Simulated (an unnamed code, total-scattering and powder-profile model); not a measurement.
## Cell from a noisy scan: CoAg2PbS4

Simulated profile: kinematic lines, pseudo-Voigt shape with a Gaussian part from the instrument and a Lorentzian part 0.9λ/(D cos θ) + 4ε tan θ from the sample; no absorption or asymmetry.

Set-up: Cu Kα1+Kα2 X-rays, λ = 1.5406 Å (Kα1); 10° to 60° in steps of 0.01°; instrument width H² = U tan²θ + V tan θ + W with U = 0.026, V = -0.00429, W = 0.00983 deg²; strongest peak 3000 counts, Poisson noise, background 5 % of it at low angle. The phase is pure CoAg2PbS4. The structure is made up (other elements in a known structure type) and was relaxed with DFT (PBE) in that symmetry; it need not be stable. Peaks picked from the smoothed scan:

| 2θ (°) | height | FWHM (°) |
| --- | --- | --- |
| 17.200 | 15.0 | 0.164 |
| 26.938 | 100.0 | 0.177 |
| 28.540 | 8.8 | 0.194 |
| 30.715 | 18.9 | 0.199 |
| 32.164 | 7.4 | 0.197 |
| 35.392 | 10.0 | 0.212 |
| 42.372 | 3.8 | 0.232 |
| 43.492 | 3.1 | 0.166 |
| 43.986 | 14.7 | 0.219 |
| 45.053 | 27.9 | 0.232 |
| 47.556 | 3.0 | 0.236 |
| 52.301 | 21.4 | 0.262 |
| 54.207 | 11.0 | 0.270 |
| 55.526 | 5.7 | 0.266 |

Picked widths are read at half the prominence, so those of peaks with close neighbours or at the end of the range are artefacts. Each line has a Kα2 partner, which isn't picked apart here.

Q: What cell do the peaks give, and how far can it be trusted?

On tetragonal axes (1/d² = (h² + k²)/a² + l²/c²) the peaks free of neighbours at other d are 17.200° = 101, 26.938° = 112, 28.540° = 103, 30.715° = 200, 32.164° = 004, 35.392° = 211, 42.372° = 213, 45.053° = 204, 52.301° = 312, 55.526° = 224. Least squares on the picked positions gives a = 5.8202 Å, c = 11.1215 Å, r.m.s. 0.0144° in 2θ. The other picked peaks are weak, overlap or lie at the end of the range, and are left out of the fit. Where Kα1 and Kα2 aren't resolved the maximum lies above the Kα1 position, which biases the cell low.

The simulation used a = 5.8205 Å, c = 11.1310 Å in I-42m, with crystallites of 100 nm; 21 lines above 0.2 % of the strongest lie in the range and 14 maxima were picked. The fitted edges miss the true ones by up to 0.0094 Å.

All indices obey h+k+l=2n, so the lattice is body-centred (I). The space group sets no further condition on zones or rows. Absences alone leave I4, I-4, I4/m, I422, I4mm, I-4m2, I-42m and I4/mmm; intensities must choose among them. The listed lines don't settle it: they also obey conditions that the true group lacks (for one, hk0: k=2n; hhl: 2h+l=4n), since the lines that break them are weak, overlapped or out of range. Groups such as I4_1/amd, I4_1md, I-42d, I4_1/a, I4_1 and I4_122, each with conditions of its own, can't be excluded from this list.

Measured cost: 1.9 min on 4 threads of Intel Xeon Platinum 8581C at 2.30GHz (Emerald Rapids), shared host (unnamed code, cell relaxation, PBE, spin-polarised, CoAg2PbS4, 8 atoms, k-mesh 7×7×7, cutoff 420 eV).

[A formula made up here can match a known compound.]
